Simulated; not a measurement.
# Random alloy of the tetragonal HfO2-TiO2 line, x = 0.1875 (96 atoms): geometry optimisation, part 2 of 4

How does random alloy of the tetragonal HfO2-TiO2 line, x = 0.1875 (96 atoms) relax, and what do bonds, charges and levels look like afterwards?

Kohn-Sham DFT, PBE, PAW (set soft_2), plane waves.

The cell: 26 Hf, 64 O and 6 Ti. The host structure and its lattice constant were typed by rule, without a check against the phase diagram. Spin–orbit coupling is left out.

So far. Step 2 (Single point at the start): The r.m.s. force component of 0.60 eV/Å sets the starting point.

### 3. Cell and atoms relaxed

The cell is relaxed with the atoms, since the starting lattice needn't suit this functional.

Input file input.yaml:

```yaml
crystal:
  lattice:
    - [10.05861, 0.0, 0.0]
    - [0.0, 10.05861, 0.0]
    - [0.0, 0.0, 10.36168]
  atoms:
    [... the 96 atom lines of step 2 ...]
kpoints:
  mp_grid: { grid: [2, 2, 2] }
hamiltonian:
  xc: pbe
scf:
  occupations: { method: fermi_dirac, width: 0.025 }
output:
  forces: true
relax:
  f_tol: 0.04
  max_steps: 150
  cell: {}
```

Launch:

```bash
> dft run input.yaml --threads 6 --pin off --max-ram 76800MiB --backend cuda --events-out ev --progress --plain --runs-dir out
```

Numbers of over 12 decimals in the logs are rounded to 6 here.

Log:

```text
[...]
GPU FFT provider: cuFFT
GPU libraries: cuBLAS 13.8.2, cuFFT 12.4.0, cuSOLVER 12.3.4
Crystal: 96 atoms, lattice volume = 1048.350 Å³
Basis set: ecut = 420 eV, 20519 PW (Γ), exchange–correlation on 144×144×144 points (8 copies of the dense FFT grid, shifted against one another)
Bands: 680, of which v1, the nominal top of the filled ones, is band 566 counted from 1 (565 counted from 0)
Symmetry: 1 space group operations
[...]
k-points: 8
[...]
GPU buffer pool allocated for 373248 grid points (all kernels)
[...]
SCF iter   1: F=—  HF=-460224.425648 eV  |F-HF|=—  |Δ(HF+E_count)|=         —  Δρ=4.24e-3  dr2=1.35e-1  ethr=1.77e-3  ⟨swp⟩=4.6  Hψ=16083  notcnv=0  defer=341
[...]
SCF iter  11: F=-460224.427610 eV  HF=-460224.427610 eV  |F-HF|=2.56e-9  |Δ(HF+E_count)|=   1.80e-8  Δρ=2.10e-6  dr2=4.66e-8  ethr=8.83e-12  ⟨swp⟩=2.9  Hψ=17789  notcnv=0
SCF 1 converged in 11 iterations: F = -460224.427610 eV  dr2 = 4.66e-8
[...]
relax step   1: F+E_penalty+E_count = -460224.42761013 eV  Δ(F+E_penalty+E_count) = +0.000e0 eV  max|allowed force component| = 1.576e0 eV/Å  Δτ_max = 0.0000 Å  P = +2.867 GPa  Ω = 1048.350 Å³  (11 SCF iters, dr2 threshold 1.00e-7 eV, accepted)
[... from here on, the SCF cycles and remarks between the steps are left out ...]
relax step   2: F+E_penalty+E_count = -460226.62079018 eV  Δ(F+E_penalty+E_count) = -2.193e0 eV  max|allowed force component| = 7.423e-1 eV/Å  Δτ_max = 0.1231 Å  P = -1.914 GPa  Ω = 1065.826 Å³  energy of the carried Pulay correction = -8.513e-2 eV  (9 SCF iters, dr2 threshold 9.60e-6 eV, accepted)
relax step   3: F+E_penalty+E_count = -460228.86111155 eV  Δ(F+E_penalty+E_count) = -2.240e0 eV  max|allowed force component| = 4.117e-1 eV/Å  Δτ_max = 0.2000 Å  P = -0.410 GPa  Ω = 1068.451 Å³  energy of the carried Pulay correction = -9.779e-2 eV  (9 SCF iters, dr2 threshold 9.60e-6 eV, accepted)
relax step   4: F+E_penalty+E_count = -460230.05822134 eV  Δ(F+E_penalty+E_count) = -1.197e0 eV  max|allowed force component| = 2.903e-1 eV/Å  Δτ_max = 0.2000 Å  P = +0.184 GPa  Ω = 1074.114 Å³  energy of the carried Pulay correction = -1.250e-1 eV  (9 SCF iters, dr2 threshold 9.60e-6 eV, accepted)
relax step   5: F+E_penalty+E_count = -460230.74321248 eV  Δ(F+E_penalty+E_count) = -6.850e-1 eV  max|allowed force component| = 3.212e-1 eV/Å  Δτ_max = 0.2000 Å  P = +0.191 GPa  Ω = 1078.514 Å³  energy of the carried Pulay correction = -1.461e-1 eV  (9 SCF iters, dr2 threshold 5.27e-6 eV, accepted)
relax step   6: F+E_penalty+E_count = -460230.99666209 eV  Δ(F+E_penalty+E_count) = -2.534e-1 eV  max|allowed force component| = 3.348e-1 eV/Å  Δτ_max = 0.2000 Å  P = +0.043 GPa  Ω = 1081.907 Å³  energy of the carried Pulay correction = -1.622e-1 eV  (9 SCF iters, dr2 threshold 6.45e-6 eV, accepted)
relax step   7: F+E_penalty+E_count = -460231.07079770 eV  Δ(F+E_penalty+E_count) = -7.414e-2 eV  max|allowed force component| = 1.566e-1 eV/Å  Δτ_max = 0.2000 Å  P = +0.091 GPa  Ω = 1083.165 Å³  energy of the carried Pulay correction = -1.682e-1 eV  (9 SCF iters, dr2 threshold 7.00e-6 eV, accepted)
relax step   8: F+E_penalty+E_count = -460231.14802620 eV  Δ(F+E_penalty+E_count) = -7.723e-2 eV  max|allowed force component| = 1.159e-1 eV/Å  Δτ_max = 0.2000 Å  P = -0.004 GPa  Ω = 1084.305 Å³  energy of the carried Pulay correction = -1.736e-1 eV  (9 SCF iters, dr2 threshold 1.53e-6 eV, accepted)
relax step   9: F+E_penalty+E_count = -460231.14143426 eV  Δ(F+E_penalty+E_count) = +6.592e-3 eV  max|allowed force component| = 2.904e-1 eV/Å  Δτ_max = 0.1941 Å  P = +0.172 GPa  Ω = 1085.012 Å³  energy of the carried Pulay correction = -1.770e-1 eV  (10 SCF iters, dr2 threshold 8.40e-7 eV, rejected (line search))
relax step  10: F+E_penalty+E_count = -460231.18246843 eV  Δ(F+E_penalty+E_count) = -3.444e-2 eV  max|allowed force component| = 9.725e-2 eV/Å  Δτ_max = 0.0971 Å  P = -0.011 GPa  Ω = 1085.211 Å³  energy of the carried Pulay correction = -1.779e-1 eV  (13 SCF iters, accepted)
relax step  11: F+E_penalty+E_count = -460231.20670739 eV  Δ(F+E_penalty+E_count) = -2.424e-2 eV  max|allowed force component| = 1.565e-1 eV/Å  Δτ_max = 0.0975 Å  P = +0.057 GPa  Ω = 1086.043 Å³  energy of the carried Pulay correction = -1.819e-1 eV  (9 SCF iters, dr2 threshold 5.91e-7 eV, accepted)
relax step  12: F+E_penalty+E_count = -460231.22750788 eV  Δ(F+E_penalty+E_count) = -2.080e-2 eV  max|allowed force component| = 9.431e-2 eV/Å  Δτ_max = 0.1500 Å  P = +0.049 GPa  Ω = 1088.680 Å³  energy of the carried Pulay correction = -1.944e-1 eV  (9 SCF iters, dr2 threshold 1.53e-6 eV, accepted)
relax step  13: F+E_penalty+E_count = -460231.22064202 eV  Δ(F+E_penalty+E_count) = +6.866e-3 eV  max|allowed force component| = 1.546e-1 eV/Å  Δτ_max = 0.0352 Å  P = -0.124 GPa  Ω = 1090.205 Å³  energy of the carried Pulay correction = -2.016e-1 eV  (8 SCF iters, dr2 threshold 5.56e-7 eV, accepted)
relax step  14: F+E_penalty+E_count = -460231.22154210 eV  Δ(F+E_penalty+E_count) = -9.001e-4 eV  max|allowed force component| = 9.441e-2 eV/Å  Δτ_max = 0.1639 Å  P = +0.013 GPa  Ω = 1090.192 Å³  energy of the carried Pulay correction = -2.015e-1 eV  (9 SCF iters, dr2 threshold 1.49e-6 eV, accepted)
relax step  15: F+E_penalty+E_count = -460231.21283590 eV  Δ(F+E_penalty+E_count) = +8.706e-3 eV  max|allowed force component| = 1.873e-1 eV/Å  Δτ_max = 0.0875 Å  P = +0.064 GPa  Ω = 1089.895 Å³  energy of the carried Pulay correction = -2.001e-1 eV  (9 SCF iters, dr2 threshold 5.57e-7 eV, rejected (line search))
relax step  16: F+E_penalty+E_count = -460231.23697243 eV  Δ(F+E_penalty+E_count) = -1.543e-2 eV  max|allowed force component| = 1.589e-2 eV/Å  Δτ_max = 0.0437 Å  P = -0.000 GPa  Ω = 1090.146 Å³  energy of the carried Pulay correction = -2.013e-1 eV  (12 SCF iters, accepted)
relax step  17: F+E_penalty+E_count = -460231.54857362 eV  Δ(F+E_penalty+E_count) = -3.116e-1 eV  max|allowed force component| = 1.457e-2 eV/Å  Δτ_max = 0.0000 Å  P = +0.460 GPa  Ω = 1090.146 Å³  stress off target by 8.30e-1 GPa  SCF on the basis re-selected at this cell (its energy is not comparable with the rows above)  (9 SCF iters)
relax step  18: F+E_penalty+E_count = -460231.54710328 eV  Δ(F+E_penalty+E_count) = +1.470e-3 eV  max|allowed force component| = 6.213e-2 eV/Å  Δτ_max = 0.0467 Å  P = +0.054 GPa  Ω = 1094.593 Å³  energy of the carried Pulay correction = -2.138e-2 eV  (8 SCF iters, dr2 threshold 1.72e-6 eV, accepted)
relax step  19: F+E_penalty+E_count = -460231.53558315 eV  Δ(F+E_penalty+E_count) = +1.152e-2 eV  max|allowed force component| = 1.527e-1 eV/Å  Δτ_max = 0.0263 Å  P = -0.018 GPa  Ω = 1094.973 Å³  energy of the carried Pulay correction = -2.323e-2 eV  (9 SCF iters, dr2 threshold 2.41e-7 eV, rejected (line search))
relax step  20: F+E_penalty+E_count = -460231.54942494 eV  Δ(F+E_penalty+E_count) = -2.322e-3 eV  max|allowed force component| = 1.135e-2 eV/Å  Δτ_max = 0.0132 Å  P = +0.011 GPa  Ω = 1094.688 Å³  energy of the carried Pulay correction = -2.184e-2 eV  (11 SCF iters, accepted)
relax step  21: F+E_penalty+E_count = -460231.57507207 eV  Δ(F+E_penalty+E_count) = -2.565e-2 eV  max|allowed force component| = 1.138e-2 eV/Å  Δτ_max = 0.0000 Å  P = +0.025 GPa  Ω = 1094.688 Å³  stress off target by 1.16e-1 GPa  SCF on the basis re-selected at this cell (its energy is not comparable with the rows above)  (6 SCF iters)
relax step  22: F+E_penalty+E_count = -460231.57346848 eV  Δ(F+E_penalty+E_count) = +1.604e-3 eV  max|allowed force component| = 1.020e-2 eV/Å  Δτ_max = 0.0148 Å  P = -0.006 GPa  Ω = 1095.388 Å³  energy of the carried Pulay correction = -3.281e-3 eV  (9 SCF iters, dr2 threshold 3.36e-8 eV, accepted)
relax step  23: F+E_penalty+E_count = -460231.57729822 eV  Δ(F+E_penalty+E_count) = -3.830e-3 eV  max|allowed force component| = 1.021e-2 eV/Å  Δτ_max = 0.0000 Å  P = -0.004 GPa  Ω = 1095.388 Å³  stress off target by 2.86e-2 GPa  SCF on the basis re-selected at this cell (its energy is not comparable with the rows above)  (5 SCF iters)
[...]
SCF converged after 5 iterations
Free energy (F): -460231.577298 eV
[...]
Internal energy: -460231.577298 eV  (E = F + TS)
E sigma→0 (E₀):  -460231.577298 eV
Fermi energy:    14.618374 eV
[...]
--- Forces (eV/Å), atoms counted from 1 ---
  atom   1  Hf     0.00178992     0.00355848     0.00611170
  atom   2  Hf     0.00426557     0.00224593    -0.00107787
  atom   3  O     -0.00568465    -0.00146802     0.00143870
  atom   4  O     -0.00030089     0.00010624    -0.00487193
  atom   5  O      0.00113025    -0.00107032    -0.00377169
  atom   6  O     -0.00336595    -0.00006547    -0.00015832
  atom   7  Ti     0.00456087     0.00157645    -0.00460956
  atom   8  Hf     0.00336219    -0.00231152     0.00062615
  atom   9  O     -0.00127109    -0.00319743     0.00218698
  atom  10  O      0.00036467    -0.00476440    -0.00397615
  atom  11  O      0.00179709     0.00207055    -0.00027449
  atom  12  O     -0.00337352     0.00003767    -0.00004876
  atom  13  Hf    -0.00196775     0.00680947    -0.00509531
  atom  14  Ti    -0.01021298    -0.00498981     0.00640771
[...]
atom  95  O      0.00178909     0.00195313    -0.00084168
  atom  96  O      0.00340758    -0.00293301     0.00102730
  max |Σ_I F_I| component: 9.77e-6 eV/Å
--- Stress (GPa, compression-positive) ---
       -0.005312      -0.006784       0.018471
       -0.006784       0.000338      -0.018257
        0.018471      -0.018257      -0.007766
  P = ⅓ Tr σ = -0.0042 GPa (-0.042 kbar)
--- Band table (eV; the first three rows and the last of 8) ---
[...]
--- Relaxed structure (20 steps of the walk, 17 accepted, 3 SCFs on fresh bases) ---
  F+E_penalty+E_count = -460231.57729822 eV   max|allowed force component| = 1.021e-2 eV/Å   (the final SCF, on the basis selected at the relaxed cell)
  cell:  # Å, volume = 1095.3881 Å³
    - [10.078065, 0.028211, 0.291092]
    - [0.028211, 10.215824, -0.103018]
    - [0.299863, -0.106122, 10.649237]
  atoms:
    - { symbol: Hf, position: [0.226537, 0.411825, 0.108666] }
    - { symbol: Hf, position: [0.259719, 0.104060, 0.377966] }
    - { symbol: O, position: [0.118634, 1.068773, 0.043502] }
    - { symbol: O, position: [0.109895, 0.013979, 0.282515] }
[...]
- { symbol: O, position: [0.639263, 0.767678, 0.732977] }
```

Elapsed: 93 s, on 1 × NVIDIA H100 80GB HBM3 with 6 threads of AMD EPYC 7R13 (Zen 3), shared host; peak memory 1.6 GiB.

That memory is the host's; the program planned up to 18.3 GiB on the GPU.

The program notes that the band table was not solved further than the SCF left it.

Step by step (22 of 23):

```tsv
step	energy less that of the first step (eV)	largest force component (eV/Å)	pressure (GPa)	volume (Å³)
1	0.0000	1.5764	2.87	1048.35
2	-2.1932	0.7423	-1.91	1065.83
3	-4.4335	0.4117	-0.41	1068.45
4	-5.6306	0.2903	0.18	1074.11
5	-6.3156	0.3212	0.19	1078.51
6	-6.5691	0.3348	0.04	1081.91
7	-6.6432	0.1566	0.09	1083.17
8	-6.7204	0.1159	0.00	1084.30
9	-6.7138	0.2904	0.17	1085.01
10	-6.7549	0.0972	-0.01	1085.21
11	-6.7791	0.1565	0.06	1086.04
13	-6.7930	0.1546	-0.12	1090.21
14	-6.7939	0.0944	0.01	1090.19
15	-6.7852	0.1873	0.06	1089.89
16	-6.8094	0.0159	0.00	1090.15
17*	-7.1210	0.0146	0.46	1090.15
18	-7.1195	0.0621	0.05	1094.59
19	-7.1080	0.1527	-0.02	1094.97
20	-7.1218	0.0114	0.01	1094.69
21*	-7.1475	0.0114	0.03	1094.69
22	-7.1459	0.0102	-0.01	1095.39
23*	-7.1497	0.0102	0.00	1095.39
```

Relaxation steps marked * repeat the geometry before them on a plane-wave basis chosen anew for their cell, so energy and pressure can jump there. Other such steps can lie between the rows shown. Relaxation steps 9, 15, 19 were tried and not accepted.

```tsv
cell as run	before	after	change
a (Å)	10.059	10.082	+0.2 %
b (Å)	10.059	10.216	+1.6 %
c (Å)	10.362	10.654	+2.8 %
α (°)	90.00	91.14	+1.3 %
β (°)	90.00	86.73	-3.6 %
γ (°)	90.00	89.70	-0.3 %
volume (Å³/atom)	10.92	11.41	+4.5 %
```

The atoms that moved most (Å, as changes of fractional coordinates times the final cell):

```tsv
atom	dx	dy	dz	length
O47	-0.075	0.711	-0.214	0.746
O3	-0.092	0.716	0.180	0.744
O27	-0.137	0.617	0.148	0.649
O23	0.165	0.510	-0.340	0.635
O21	-0.233	-0.544	0.148	0.610
O29	0.188	-0.526	-0.175	0.585
O81	-0.128	-0.423	0.368	0.575
O65	-0.144	-0.530	-0.171	0.575
```

The relaxation changed the energy by -74.5 meV/atom, and atoms moved by 0.35 Å r.m.s., 0.75 Å at most.

### 4. Distances and neighbours after relaxation

Bonds before and after, by the cutoffs listed below:

```tsv
pair	bonds before	bonds after	mean before (Å)	mean after (Å)	spread before (Å)	spread after (Å)
O-Hf	208	190	2.210	2.205	0.153	0.168
O-Ti	48	35	2.210	2.017	0.152	0.199
```

Density 9.02 g/cm³, 11.41 Å³ an atom.

g(r), total and by pair (bins of 0.2 Å):

```tsv
r (Å)	total	O-O	O-Hf	O-Ti	Hf-Hf	Hf-Ti	Ti-Ti
1.80	0.38	0.00	0.00	4.59	0.00	0.00	0.00
2.00	1.82	0.00	4.09	4.04	0.00	0.00	0.00
2.20	1.59	0.00	4.29	0.47	0.00	0.00	0.00
2.40	0.66	0.07	1.57	0.80	0.00	0.00	0.00
2.60	1.66	3.48	0.28	0.16	0.00	0.00	0.00
2.80	1.17	2.37	0.20	0.57	0.00	0.00	0.00
3.00	0.77	1.33	0.37	0.49	0.00	0.00	0.00
3.20	0.54	0.93	0.10	0.57	0.00	1.05	0.00
3.40	0.80	1.12	0.00	0.10	2.17	3.89	0.00
3.60	0.90	0.51	0.14	0.44	5.92	4.09	3.69
3.80	1.08	0.56	1.15	1.10	2.96	3.13	0.00
4.00	1.19	0.85	1.73	1.41	0.72	0.34	1.50
4.20	1.44	0.96	2.11	2.49	0.07	0.81	2.75
4.40	1.31	1.30	1.52	1.94	0.20	0.00	0.00
4.60	0.97	0.79	1.53	0.80	0.00	0.00	0.00
4.80	0.49	0.41	0.68	0.40	0.28	0.36	0.00
5.00	0.81	1.04	0.49	0.63	0.97	1.33	0.94
5.20	1.02	1.21	0.85	0.63	1.20	1.04	0.92
5.40	1.14	1.43	1.01	1.20	0.35	0.28	0.81
5.60	0.98	1.05	1.06	1.15	0.21	0.44	0.00
5.80	0.87	0.92	0.90	0.91	0.65	0.50	0.00
6.00	0.89	1.17	0.43	0.91	1.24	1.31	1.32
6.20	1.08	1.12	0.75	0.89	1.98	1.96	5.07
6.40	1.23	0.94	1.26	0.94	2.71	2.12	0.59
6.60	1.21	1.06	1.48	0.96	1.28	0.52	2.24
6.80	0.87	0.74	1.02	1.15	0.50	1.15	0.00
7.00	0.78	0.82	0.69	0.97	0.68	1.03	0.00
7.20	0.90	0.71	1.16	0.79	0.85	1.35	0.00
```

Bonds by pair of elements; cutoffs follow the first minimum of g(r), held within bounds set by covalent radii, and pairs that aren't listed don't count as bonded:

```tsv
pair A-B	cutoff (Å)	bonds	mean length (Å)	spread (Å)	shortest (Å)	B about A	A about B
O-Hf	2.83	190	2.21	0.168	2.00	2.97	7.31
O-Ti	2.64	35	2.02	0.199	1.83	0.547	5.83
```

How many atoms have how many bonded neighbours:

```tsv
element	mean	3	4	5	6	7	8
Hf	7.31	0	0	0	1	16	9
O	3.52	31	33	0	0	0	0
Ti	5.83	0	0	1	5	0	0
```

Bond angles (no mean is given where the spread exceeds 20°):

```tsv
angle	count	mean (°)	spread (°)
O-Hf-O	603	-	-
Hf-O-Hf	209	110	9.9
O-Ti-O	85	-	-
Hf-O-Ti	80	113	12.8
Ti-O-Ti	2	133	1.3
```

Bond length by coordination (bonds to H left out):

```tsv
element	coordination	atoms	mean bond length (Å)
Hf	6	1	2.10
Hf	7	16	2.18
Hf	8	9	2.26
O	3	31	2.09
O	4	33	2.24
Ti	5	1	1.94
Ti	6	5	2.03
```

With the cutoffs above, 62 % of Hf atoms have 7, 52 % of O atoms have 4 and 83 % of Ti atoms have 6 bonded neighbours.

(Continued in part 3 of 4.)

[Logs are printed without paths, hosts, clocks, repeated set-up lines and the standing remarks that a program may print on its own settings, such as how far it seeks lower states.]

[Hosts, paths, dates, database ids (printed as entryN), source tags and the programs' standing remarks are cut or masked in the printed files.]
